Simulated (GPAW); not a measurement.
Records of electronic-structure calculations.

```cif
data_te2mo
_symmetry_space_group_name_H-M 'P 1'
_symmetry_Int_Tables_number 1
_cell_length_a 3.4554
_cell_length_b 3.4554
_cell_length_c 14.9000
_cell_angle_alpha 90.000
_cell_angle_beta 90.000
_cell_angle_gamma 120.000
_cell_volume 154.06
loop_
_atom_site_label
_atom_site_type_symbol
_atom_site_fract_x
_atom_site_fract_y
_atom_site_fract_z
_atom_site_occupancy
Mo1 Mo 0.33333 0.66667 0.50000 1
Te2 Te 0.66667 0.33333 0.62025 1
Te3 Te 0.66667 0.33333 0.37975 1
_calc_subject 'A GW chain in GPAW: Te2Mo (2H monolayer)'
_calc_method 'DFT, LDA, plane waves, PAW (and 1 further level or step)'
_calc_program 'GPAW 26.7.0'
_calc_settings_of_one_run 'cutoff 550 eV, GPAW PAW setups 1.2.1 data release, 9×9×1 k-mesh'
_calc_cost '4 runs, 5.6 min in all on 4 MPI ranks of Arm Neoverse V1, shared host (the runs of this entry)'
_calc_notes 'Values taken over the cell’s volume include its vacuum. The start is a generated structure, not a measured one. Limits: no spin-orbit coupling. The calculation has static nuclei and no excitons; a measured gap holds zero-point and thermal motion, which mostly lowers it. A miss this large is more than these effects usually give: the weak screening of a free sheet binds excitons tightly, and optical edges lie far under the quasiparticle gap. With atoms this heavy the missing spin-orbit coupling can matter too. Bands and cutoff are finite, so the gap is not at the basis limit. The miss can reach some tenths of an eV and take either sign; the mesh is an error of its own.'
_calc_lda_gap '1.25 eV, direct'
_calc_g0w0_gap_on_the_mesh '2.00 eV'
_calc_gw_settings '9×9×1 mesh, 116 bands, screening to 48 eV, full frequency, Hilbert transform'
_calc_known_limits 'not at the basis limit; no spin-orbit coupling'
```

[Paths, hosts, dates, memory and timing lines, banners, echoed tables and standing remarks are left out of the program output.]

[Logs are printed without paths, hosts, clocks, repeated set-up lines and the standing remarks that a program may print on its own settings, such as how far it seeks lower states.]

[Runs of the session that timed out or met a known fault of the program may be left out.]

[Hosts, paths, dates, database ids (printed as entryN), source tags and the programs' standing remarks are cut or masked in the printed files.]
